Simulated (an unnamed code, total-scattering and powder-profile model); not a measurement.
# A powder scan of CsAl3P

Simulated profile: kinematic lines, pseudo-Voigt shape with a Gaussian part from the instrument and a Lorentzian part 0.9λ/(D cos θ) + 4ε tan θ from the sample; no absorption or asymmetry.

Set-up: Cu Kα1+Kα2 X-rays, λ = 1.5406 Å (Kα1); 5° to 80° in steps of 0.02°; instrument width H² = U tan²θ + V tan θ + W with U = 0.004, V = -0.00277, W = 0.00878 deg²; strongest peak 30000 counts, Poisson noise, background 0.5 % of it at low angle. The phase is pure CsAl3P. The structure is made up (other elements in a known structure type) and was relaxed with DFT (PBEsol) in that symmetry; it need not be stable. Peaks picked from the smoothed scan:

| 2θ (°) | height | FWHM (°) |
| --- | --- | --- |
| 17.533 | 33.1 | 0.113 |
| 24.886 | 100.0 | 0.127 |
| 30.597 | 64.2 | 0.141 |
| 35.470 | 53.2 | 0.156 |
| 39.821 | 13.2 | 0.167 |
| 43.806 | 32.2 | 0.177 |
| 51.029 | 31.9 | 0.120 |
| 51.157 | 16.4 | 0.043 |
| 54.372 | 6.0 | 0.117 |
| 54.513 | 3.3 | 0.054 |
| 57.578 | 12.8 | 0.113 |
| 57.731 | 6.5 | 0.062 |
| 60.673 | 19.9 | 0.115 |
| 60.837 | 10.4 | 0.066 |
| 63.676 | 9.9 | 0.111 |
| 63.853 | 5.1 | 0.072 |
| 66.611 | 2.5 | 0.116 |
| 66.792 | 1.2 | 0.079 |
| 69.472 | 13.4 | 0.116 |
| 69.670 | 6.6 | 0.084 |
| 75.054 | 4.1 | 0.124 |
| 75.271 | 2.1 | 0.095 |
| 77.789 | 2.8 | 0.125 |
| 78.016 | 1.4 | 0.098 |

Picked widths are read at half the prominence, so those of peaks with close neighbours or at the end of the range are artefacts. Some picked peaks are Kα2 partners.

Q: What cell do the peaks give, and how far can it be trusted?

On cubic axes (1/d² = (h² + k² + l²)/a²) the peaks free of neighbours at other d are 17.533° = 100, 24.886° = 110, 30.597° = 111, 35.470° = 200, 39.821° = 210, 43.806° = 211, 51.029° = 220, 54.372° = 221+300, 57.578° = 310, 60.673° = 311, 63.676° = 222, 66.611° = 320, 69.472° = 321, 75.054° = 400, 77.789° = 410+322. Least squares on the picked positions gives a = 5.0581 Å, r.m.s. 0.0056° in 2θ. The other picked peaks are weak, overlap or lie at the end of the range, and are left out of the fit. Where Kα1 and Kα2 aren't resolved the maximum lies above the Kα1 position, which biases the cell low.

The simulation used a = 5.0583 Å in Pm-3m, with microstrain 0.0002; 15 lines above 0.2 % of the strongest lie in the range and 24 maxima were picked. The fitted edges miss the true ones by up to 0.0002 Å.

In the true structure no condition holds for general hkl: the lattice is primitive. The space group sets no further condition on zones or rows. Absences alone leave P23, Pm-3, P432, P-43m and Pm-3m; intensities must choose among them.

Cost of the run (unnamed code, cell relaxation, PBEsol, CsAl3P, 5 atoms, k-mesh 5×5×5, cutoff 420 eV): 8.2 s of wall time on 4 threads of Intel Xeon Platinum 8375C at 2.90GHz (Ice Lake), shared host.

[A formula made up here can match a known compound.]
